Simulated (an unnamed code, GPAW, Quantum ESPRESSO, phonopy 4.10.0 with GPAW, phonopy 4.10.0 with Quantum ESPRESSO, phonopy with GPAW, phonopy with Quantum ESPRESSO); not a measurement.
# PtS2 (P-6m2): what a setting does to phonons from forces

Which setting is enough for the force constants of PtS2 (P-6m2)?

Calculated with Quantum ESPRESSO 7.5; DFT LDA, scalar-relativistic, plane waves, JTH PAW pseudopotentials (first level).

**1. Set-up**

The cell holds 3 atoms: 1 Pt and 2 S. Cell: a = 3.520 Å, b = 3.520 Å, c = 20.000 Å, α = 90.0°, β = 90.0°, γ = 120.0°. Vacuum lies along c.

**2. A probe with smearing**

A cheap run with smearing and empty bands tells whether the crystal has a gap, which sets the smearing width and the k meshes later on.

This step: DFT LDA, scalar-relativistic, plane waves, PAW; PAW set soft_1 (unnamed code).

Contents of input.yaml:

```yaml
crystal:
  lattice:
    - [3.52, 0.0, 0.0]
    - [-1.76, 3.04841, 0.0]
    - [0.0, 0.0, 20.0]
  atoms:
    - { symbol: Pt, position: [0.333333, 0.666667, 0.5] }
    - { symbol: S, position: [0.666667, 0.333333, 0.5775] }
    - { symbol: S, position: [0.666667, 0.333333, 0.4225] }
kpoints:
  mp_grid: { grid: [6, 6, 1] }
hamiltonian:
  xc: lda
  pseudopotentials: { kind: paw, paw: { folder: soft_1 }, xc_functional: pbe }
scf:
  occupations: { method: gaussian, width: 0.1 }
output:
  forces: true
  stress: true
  eigenvalues: true
```

The run is started by

```bash
$ dft run input.yaml --threads 4 --pin off --max-ram 9216MiB --backend cpu --events-out ev --progress --plain --runs-dir out
```

Numbers of over 12 decimals in the logs are rounded to 6 here.

The program printed:

```text
Warning: the atoms were moved onto the symmetric positions of the space group found under crystal.symmetry.tolerance 1.0e-5 (fractional; no operation is sought that the atoms, as they stand in a round, miss by more than twice it, and no atom is moved by as much as it), and the run uses the moved positions. Before a round's move an operation carried an atom to 4.69e-6 Å from where it should land, the largest such dist [...]
Engine: dft, aarch64-unknown-linux-gnu
Pseudopotentials: kind: paw
Pseudopotential: Pt, paw, valence charge 18, recommended cutoff 420 eV (normal), soft_1/Pt.paw
Pseudopotential: S, paw, valence charge 6, recommended cutoff 420 eV (normal), soft_1/S.paw
Functional definition: SPW92
  exchange = slater_x
  correlation = pw_c
Crystal: 3 atoms, lattice volume = 214.608 Å³
Basis set: ecut = 420 eV, 4165 PW (Γ)
Bands: 19, of which v1, the nominal top of the filled ones, is band 15 counted from 1 (14 counted from 0)
[...]
E_core_change = 0.770303  (= ΣΔE_core)
  E_smearing   = -0.016960  (= −TS)
  E_closure    = -0.000000  (closes the sum)
  Σ components = -13984.026087   (vs F -13984.026087, Δ=0.00e0)
--- Forces (eV/Å), atoms counted from 1 ---
  atom   1  Pt     0.00000000     0.00000000     0.00000000
  atom   2  S     -0.00000000     0.00000000    -2.23569984
  atom   3  S      0.00000000     0.00000000     2.23569984
  max |Σ_I F_I| component: 1.39e-16 eV/Å
--- Stress (GPa, compression-positive) ---
       -4.601588      -0.000000       0.000000
        0.000000      -4.601588       0.000000
        0.000000       0.000000      -5.173005
  P = ⅓ Tr σ = -4.7921 GPa (-47.921 kbar)
--- Band table (eV; the first three rows and the last of 7) ---
  k-point 0: bands = [... 11 lower, -3.8138, -3.2983, -1.1118, -1.1118, -0.8980, -0.8980, 1.4980, 3.7370]
  k-point 1: bands = [... 11 lower, -4.0886, -3.1077, -1.6510, -1.5703, -1.3101, -0.8893, 2.5229, 4.1433]
  k-point 2: bands = [... 11 lower, -4.4521, -3.7692, -2.2912, -2.1484, -1.1612, -0.5421, 2.5526, 4.3957]
  k-point 6: bands = [... 11 lower, -4.7960, -4.0749, -3.7506, -1.7787, -1.0803, -0.5750, 2.8154, 3.8068]
[key lines of the parts left out:]
SCF converged after 8 iterations
Free energy (F): -13984.026087 eV
Fermi energy:    -1.567887 eV
```

It took 2 s on 4 threads of Arm Neoverse N1, shared host; peak memory 0.38 GiB; 5.4 s of CPU time.

Numbers from this step:

```
gap on the k-mesh : 0 eV
area per atom     : 3.577 Å²
```

No gap opens on this mesh, so smearing is kept.

**3. Relaxing the cell, Quantum ESPRESSO LDA**

A level has its own equilibrium cell, which is sought here; levels that aren't relaxed below take the first one's cell. Plane waves with JTH PAW potentials: the basis doesn't move with the atoms and converges with the cutoff.

This step: DFT LDA, scalar-relativistic, plane waves, JTH PAW pseudopotentials (Quantum ESPRESSO 7.5).

Contents of relax.py:

```python
import os
import numpy as np
from ase.io import read, write
from ase.calculators.espresso import Espresso, EspressoProfile
from ase.constraints import FixSymmetry
from ase.optimize import BFGS
from ase.filters import FrechetCellFilter

def calculator(label):
    return Espresso(profile=EspressoProfile(command='mpirun -n 4 pw.x -nk 4', pseudo_dir=os.path.abspath('pseudo')), directory=label,
                    pseudopotentials={'Pt': 'Pt.upf', 'S': 'S.upf'}, kpts=(15, 15, 1),
                    input_data=dict(ecutwfc=54.0, ecutrho=270.0, occupations='smearing', smearing='fd', degauss=0.00735, conv_thr=1e-10,
                                    mixing_beta=0.7, electron_maxstep=200, tprnfor=True, tstress=True, disk_io='none'))

atoms = read('POSCAR')
atoms.set_constraint(FixSymmetry(atoms, symprec=1e-3))
atoms.calc = calculator('relax')
opt = BFGS(FrechetCellFilter(atoms, mask=[1, 1, 0, 0, 0, 1]), trajectory='relax.traj')
if not opt.run(fmax=0.002, steps=80):
    raise RuntimeError('relaxation not converged')
print('cell', atoms.cell.cellpar().round(4), 'volume per atom', round(atoms.get_volume() / len(atoms), 4))
```

Contents of POSCAR:

```
Pt S 
 1.0000000000000000
     3.5200000000000000    0.0000000000000000    0.0000000000000000
    -1.7600000000000000    3.0484100000000001    0.0000000000000000
     0.0000000000000000    0.0000000000000000   20.0000000000000000
 Pt  S  
   1   2
Direct
  0.3333330000000001  0.6666670000000001  0.5000000000000000
  0.6666670000000000  0.3333330000000000  0.5775000000000000
  0.6666670000000000  0.3333330000000000  0.4225000000000000
```

The run is started by

```bash
$ python relax.py
```

The program printed:

```text
[banners, grids, parts of the stress and lines that vanish by symmetry left out]
[clock times left out]
Step          Energy          fmax
BFGS:    0   -11624.880348        2.235862
BFGS:    1   -11625.117331        1.872281
BFGS:    2   -11625.423002        1.098128
BFGS:    3   -11625.509478        0.306737
[...]
BFGS:   10   -11625.517717        0.002170
BFGS:   11   -11625.517717        0.000061
cell [  3.401   3.401  20.     90.     90.    120.   ] volume per atom 66.7802
```

Relaxation path:

```
step  energy less that of the first step (eV)  largest force (eV/Å)  volume (Å³)
   1                                   0.0000                2.2359       214.61
   2                                  -0.2370                1.8723       210.54
   3                                  -0.5427                1.0356       191.95
   4                                  -0.6291                0.3067       198.85
   5                                  -0.6346                0.0851       197.71
   6                                  -0.6350                0.0508       197.67
   7                                  -0.6355                0.0084       197.91
   8                                  -0.6364                0.0355       198.73
   9                                  -0.6371                0.0390       199.78
  10                                  -0.6374                0.0150       200.32
  11                                  -0.6374                0.0022       200.36
  12                                  -0.6374                0.0000       200.34
```

```
cell as run  before  after  change
      a (Å)   3.520  3.401  -3.4 %
      b (Å)   3.520  3.401  -3.4 %
```

The atoms that moved most (Å, along periodic axes as changes of fractional coordinates times the final cell, across vacuum about the mean position):

```
atom     dx     dy      dz  length
  S3  0.000  0.000   0.163   0.163
  S2  0.000  0.000  -0.163   0.163
```

The relaxed structure:

```cif
data_structure
_symmetry_space_group_name_H-M 'P 1'
_symmetry_Int_Tables_number 1
_cell_length_a 3.4010
_cell_length_b 3.4010
_cell_length_c 20.0000
_cell_angle_alpha 90.000
_cell_angle_beta 90.000
_cell_angle_gamma 120.000
_cell_volume 200.34
loop_
_atom_site_label
_atom_site_type_symbol
_atom_site_fract_x
_atom_site_fract_y
_atom_site_fract_z
_atom_site_occupancy
Pt1 Pt 0.33333 0.66667 0.50000 1
S2 S 0.66667 0.33333 0.56934 1
S3 S 0.66667 0.33333 0.43066 1
```

Numbers from this step:

| Property | Result |
| --- | --- |
| area per atom | 3.339 Å² |

The cutoff is raised for this step, since the stress converges more slowly than the forces and a low one would shrink the cell.

**4. Forces on displaced atoms, Quantum ESPRESSO LDA (own cell)**

At the zone centre all cells move alike, so single atoms of the unit cell are moved, by 0.02 Å along the few directions that symmetry leaves unlike. A plane-wave run of another program serves as the yardstick of the series.

Contents of forces.py:

```python
import os
import numpy as np
from ase.io import read, write
from ase.calculators.espresso import Espresso, EspressoProfile
from glob import glob

def calculator(label):
    return Espresso(profile=EspressoProfile(command='mpirun -n 4 pw.x -nk 4', pseudo_dir=os.path.abspath('pseudo')), directory=label,
                    pseudopotentials={'Pt': 'Pt.upf', 'S': 'S.upf'}, kpts=(15, 15, 1),
                    input_data=dict(ecutwfc=40.0, ecutrho=200.0, occupations='smearing', smearing='fd', degauss=0.00735, conv_thr=1e-10,
                                    mixing_beta=0.7, electron_maxstep=200, tprnfor=True, tstress=False, disk_io='none'))

forces = []
for name in sorted(glob('POSCAR-*')):
    atoms = read(name, format='vasp')
    atoms.calc = calculator(name.replace('POSCAR', 'disp'))
    forces.append(atoms.get_forces())
    print(name, 'energy', round(atoms.get_potential_energy(), 6), 'eV  largest force', round(float(abs(forces[-1]).max()), 5), 'eV/A', flush=True)
np.save('forces.npy', np.array(forces))
```

Contents of POSCAR:

```
Pt S 
 1.0000000000000000
     3.4009815133940027    0.0000000000000000    0.0000000000000000
    -1.7004907816970014    2.9453363739666956    0.0000000000000000
     0.0000000000000000    0.0000000000000000   20.0000000000000000
 Pt  S  
   1   2
Direct
  0.3333333333333334  0.6666666666666666  0.5000000000000000
  0.6666666666666666  0.3333333333333334  0.5693354000000000
  0.6666666666666666  0.3333333333333334  0.4306646000000000
```

Contents of displace.py:

```python
import phonopy
from phonopy.interface.calculator import read_crystal_structure, write_supercells_with_displacements

cell, info = read_crystal_structure('POSCAR', interface_mode='vasp')
ph = phonopy.Phonopy(cell, supercell_matrix=[1, 1, 1], primitive_matrix='P')
ph.generate_displacements(distance=0.02, is_diagonal=False)
write_supercells_with_displacements('vasp', ph.supercell, ph.supercells_with_displacements)
ph.save('phonopy_disp.yaml')
print(len(ph.supercells_with_displacements), 'displaced supercells of', len(ph.supercell), 'atoms')
```

The run is started by

```bash
$ python displace.py
$ python forces.py
```

The program printed:

```text
POSCAR-001 energy -11625.508885 eV  largest force 0.03645 eV/A
POSCAR-002 energy -11625.508744 eV  largest force 0.05067 eV/A
POSCAR-003 energy -11625.508872 eV  largest force 0.03727 eV/A
POSCAR-004 energy -11625.508009 eV  largest force 0.13067 eV/A
POSCAR-005 energy -11625.50765 eV  largest force 0.15209 eV/A
```

The largest force components lie between 0.036 and 0.15 eV/Å. The forces are taken at 40 Ry, well under the cutoff of the relaxation, so they carry a larger basis error.

**5. From forces to phonons, Quantum ESPRESSO LDA (own cell)**

Forces over shifts give the constants, symmetry fills in the rest, and the drift of the forces is removed so that the acoustic modes vanish at Γ.

Contents of phonons.py:

```python
import numpy as np
import phonopy

ph = phonopy.load('phonopy_disp.yaml', produce_fc=False, is_nac=False)
f = np.load('forces.npy')
ph.forces = f - f.mean(axis=1, keepdims=True)
ph.produce_force_constants()
ph.symmetrize_force_constants()
ph.run_qpoints([[0, 0, 0]])
print('THz', np.round(ph.qpoints.frequencies[0], 3))
ph.set_irreps([0, 0, 0], degeneracy_tolerance=0.05)
ph.show_irreps()
```

The run is started by

```bash
$ python phonons.py
```

The program printed:

```text
THz [-0.    -0.     0.     3.026  3.026  3.567  4.65   4.65   9.917]

-------------------------------
  Irreducible representations
-------------------------------
q-point: [0. 0. 0.]
Point group: -6m2
Point group at q-point: -6m2

Original rotation matrices:

     1         2         3         4         5         6
 --------  --------  --------  --------  --------  --------
  1  0  0  -1  1  0   0 -1  0   1  0  0  -1  1  0   0 -1  0
  0  1  0  -1  0  0   1 -1  0   0  1  0  -1  0  0   1 -1  0
  0  0  1   0  0 -1   0  0  1   0  0 -1   0  0  1   0  0 -1

     7         8         9        10        11        12
 --------  --------  --------  --------  --------  --------
  0 -1  0   1  0  0  -1  1  0   0 -1  0   1  0  0  -1  1  0
 -1  0  0   1 -1  0   0  1  0  -1  0  0   1 -1  0   0  1  0
  0  0 -1   0  0  1   0  0 -1   0  0  1   0  0 -1   0  0  1

Transformation matrix:

 1.000  0.000  0.000
 0.000  1.000  0.000
 0.000  0.000  1.000

Rotation matrices after transformation matrix:

     E        S3        C3        sgh       C3        S3
 --------  --------  --------  --------  --------  --------
  1  0  0  -1  1  0   0 -1  0   1  0  0  -1  1  0   0 -1  0
  0  1  0  -1  0  0   1 -1  0   0  1  0  -1  0  0   1 -1  0
  0  0  1   0  0 -1   0  0  1   0  0 -1   0  0  1   0  0 -1

    C'2       sgv       C'2       sgv       C'2       sgv
 --------  --------  --------  --------  --------  --------
  0 -1  0   1  0  0  -1  1  0   0 -1  0   1  0  0  -1  1  0
 -1  0  0   1 -1  0   0  1  0  -1  0  0   1 -1  0   0  1  0
  0  0 -1   0  0  1   0  0 -1   0  0  1   0  0 -1   0  0  1

Character table:

  1 (   0.000): Not found. Try adjusting tolerance value in IRREPS.
    ( 3,   0.0) ( 2, 180.0) ( 0,   0.0) ( 1,   0.0) ( 0,   0.0) ( 2, 180.0)
    ( 1, 180.0) ( 1,   0.0) ( 1, 180.0) ( 1,   0.0) ( 1, 180.0) ( 1,   0.0)

  4 (   3.026): E'
    ( 2,   0.0) ( 1, 180.0) ( 1, 180.0) ( 2,   0.0) ( 1, 180.0) ( 1, 180.0)
    ( 0,   0.0) ( 0,   0.0) ( 0,   0.0) ( 0,   0.0) ( 0,   0.0) ( 0,   0.0)

  6 (   3.567): A2''
    ( 1,   0.0) ( 1, 180.0) ( 1,   0.0) ( 1, 180.0) ( 1,   0.0) ( 1, 180.0)
    ( 1, 180.0) ( 1,   0.0) ( 1, 180.0) ( 1,   0.0) ( 1, 180.0) ( 1,   0.0)

  7 (   4.650): E''
    ( 2,   0.0) ( 1,   0.0) ( 1, 180.0) ( 2, 180.0) ( 1, 180.0) ( 1,   0.0)
    ( 0,   0.0) ( 0,   0.0) ( 0,   0.0) ( 0,   0.0) ( 0,   0.0) ( 0,   0.0)

  9 (   9.917): A1'
    ( 1,   0.0) ( 1,   0.0) ( 1,   0.0) ( 1,   0.0) ( 1,   0.0) ( 1,   0.0)
    ( 1,   0.0) ( 1,   0.0) ( 1,   0.0) ( 1,   0.0) ( 1,   0.0) ( 1,   0.0)
```

Numbers from this step:

- highest optical zone-centre mode (no LO-TO term): 330.8 cm⁻¹
- lowest optical zone-centre mode: 100.9 cm⁻¹

No LO-TO term; unit eigenvectors of the mass-weighted matrix. The modes at Γ (shares of kinetic energy by element, %):

```
mode  frequency (cm⁻¹)  Pt %  S %
   1               0.0    75   25
   2               0.0    75   25
   3               0.0    75   25
   4             100.9    25   75
   5             100.9    25   75
   6             119.0    25   75
   7             155.1     0  100
   8             155.1     0  100
   9             330.8     0  100
```

Displacements in mode 5 (100.9 cm⁻¹), the largest set to 1:
```
Pt1 -0.09 -0.33  0.00
S2   0.27  1.00  0.00
S3   0.27  1.00  0.00
```

Displacements in mode 9 (330.8 cm⁻¹), the largest set to 1:
```
Pt1  0.00  0.00  0.00
S2   0.00  0.00  1.00
S3   0.00  0.00 -1.00
```

The lowest optical mode at Γ lies at 101 cm⁻¹.

**6. Displaced cells, k mesh 20×20×1**

Forces are sums over the zone, so the k mesh is scanned at a fixed cell. Atomic orbitals (dzp) on a grid make a smaller and less complete basis than plane waves.

This step: DFT LDA, scalar-relativistic, numerical atomic orbitals (dzp), GPAW PAW setups (GPAW 26.7.0).

Contents of forces.py:

```python
import os
import numpy as np
from ase.io import read, write
from gpaw import GPAW, FermiDirac
from glob import glob
from ase.parallel import parprint, world

def calculator(label):
    return GPAW(mode='lcao', basis='dzp', h=0.14, xc='LDA', kpts={'size': (20, 20, 1), 'gamma': True},
                occupations=FermiDirac(0.1), convergence={'density': 1e-7}, maxiter=200, txt=label + '.txt')

forces = []
for name in sorted(glob('POSCAR-*')):
    atoms = read(name, format='vasp')
    atoms.calc = calculator(name.replace('POSCAR', 'disp'))
    forces.append(atoms.get_forces())
    parprint(name, 'energy', round(atoms.get_potential_energy(), 6), 'eV  largest force', round(float(abs(forces[-1]).max()), 5), 'eV/A', flush=True)
if world.rank == 0:
    np.save('forces.npy', np.array(forces))
```

POSCAR is that of step 4.

displace.py is that of step 4.

The run is started by

```bash
$ python displace.py
$ mpirun -n 4 gpaw python forces.py
```

The program printed:

```text
POSCAR-001 energy -15.420576 eV  largest force 0.51985 eV/A
```

The run was cut off at its time limit.

The time allotted to this level ran out, so this level gives no phonons.

**7. Forces on displaced atoms, k mesh 5×5×1**

forces.py, as its differences from that of step 6:

```diff
@@ -8,3 +8,3 @@
 def calculator(label):
-    return GPAW(mode='lcao', basis='dzp', h=0.14, xc='LDA', kpts={'size': (20, 20, 1), 'gamma': True},
+    return GPAW(mode='lcao', basis='dzp', h=0.14, xc='LDA', kpts={'size': (5, 5, 1), 'gamma': True},
                 occupations=FermiDirac(0.1), convergence={'density': 1e-7}, maxiter=200, txt=label + '.txt')
```

POSCAR is that of step 6.

displace.py is that of step 6.

The program printed:

```text
POSCAR-001 energy -15.380355 eV  largest force 0.59676 eV/A
POSCAR-002 energy -15.379889 eV  largest force 0.61271 eV/A
POSCAR-003 energy -15.379748 eV  largest force 0.59484 eV/A
POSCAR-004 energy -15.389965 eV  largest force 0.46228 eV/A
POSCAR-005 energy -15.366822 eV  largest force 0.77601 eV/A
```

The largest force components lie between 0.46 and 0.78 eV/Å.

**8. Force constants by phonopy, k mesh 5×5×1**

phonons.py is that of step 5.

The run is started by

```bash
$ python phonons.py
```

The program printed:

```text
THz [-0.    -0.     0.     1.453  1.453  3.077  4.57   4.57  10.876]

-------------------------------
  Irreducible representations
-------------------------------
q-point: [0. 0. 0.]
Point group: -6m2
Point group at q-point: -6m2

Original rotation matrices:

     1         2         3         4         5         6
 --------  --------  --------  --------  --------  --------
  1  0  0  -1  1  0   0 -1  0   1  0  0  -1  1  0   0 -1  0
  0  1  0  -1  0  0   1 -1  0   0  1  0  -1  0  0   1 -1  0
  0  0  1   0  0 -1   0  0  1   0  0 -1   0  0  1   0  0 -1

     7         8         9        10        11        12
 --------  --------  --------  --------  --------  --------
[...]
Transformation matrix:

 1.000  0.000  0.000
 0.000  1.000  0.000
 0.000  0.000  1.000

Rotation matrices after transformation matrix:

     E        S3        C3        sgh       C3        S3
 --------  --------  --------  --------  --------  --------
[...]
C'2       sgv       C'2       sgv       C'2       sgv
 --------  --------  --------  --------  --------  --------
[...]
-1  0  0   1 -1  0   0  1  0  -1  0  0   1 -1  0   0  1  0
  0  0 -1   0  0  1   0  0 -1   0  0  1   0  0 -1   0  0  1

Character table:

  1 (  -0.000): Not found. Try adjusting tolerance value in IRREPS.
    ( 3,   0.0) ( 2, 180.0) ( 0,   0.0) ( 1,   0.0) ( 0,   0.0) ( 2, 180.0)
    ( 1, 180.0) ( 1,   0.0) ( 1, 180.0) ( 1,   0.0) ( 1, 180.0) ( 1,   0.0)

  4 (   1.453): E'
    ( 2,   0.0) ( 1, 180.0) ( 1, 180.0) ( 2,   0.0) ( 1, 180.0) ( 1, 180.0)
[...]
6 (   3.077): A2''
[...]
7 (   4.570): E''
[...]
9 (  10.876): A1'
    ( 1,   0.0) ( 1,   0.0) ( 1,   0.0) ( 1,   0.0) ( 1,   0.0) ( 1,   0.0)
    ( 1,   0.0) ( 1,   0.0) ( 1,   0.0) ( 1,   0.0) ( 1,   0.0) ( 1,   0.0)
```

The highest optical mode goes from 331 cm⁻¹ in the first run to 363 cm⁻¹ in the same cell.

**9. The two compared: Quantum ESPRESSO LDA JTH PAW 40 (own cell) and GPAW LDA dzp, k 5x5x1**

Modes are matched by rank at each shared wavevector, so modes of unlike symmetry can be paired where their order differs.

Worked out from the results:

```
root-mean-square difference : 33.69 cm⁻¹
largest difference          : 52.46 cm⁻¹
```

Mode numbers are those of the first run; the acoustic modes at Γ are left out. Frequencies side by side, by row:

```
q (reciprocal lattice)  mode  Quantum ESPRESSO LDA JTH PAW 40 (own cell) (cm⁻¹)  GPAW LDA dzp, k 5x5x1 (cm⁻¹)
                 0 0 0     4                                              100.9                         48.48
                 0 0 0     5                                              100.9                         48.48
                 0 0 0     6                                                119                         102.6
                 0 0 0     7                                              155.1                         152.4
                 0 0 0     8                                              155.1                         152.4
                 0 0 0     9                                              330.8                         362.8
```

The largest difference on the solved modes is 52.5 cm⁻¹, 16 % of the first level's highest frequency, between 101 and 48 cm⁻¹ as paired by rank.

(Continued in part 2 of 2.)

[Host names and launcher messages were left out of these logs when they were recorded.]

[Logs are printed without paths, hosts, clocks, repeated set-up lines and the standing remarks that a program may print on its own settings, such as how far it seeks lower states.]

[Hosts, paths, dates, database ids (printed as entryN), source tags and the programs' standing remarks are cut or masked in the printed files.]
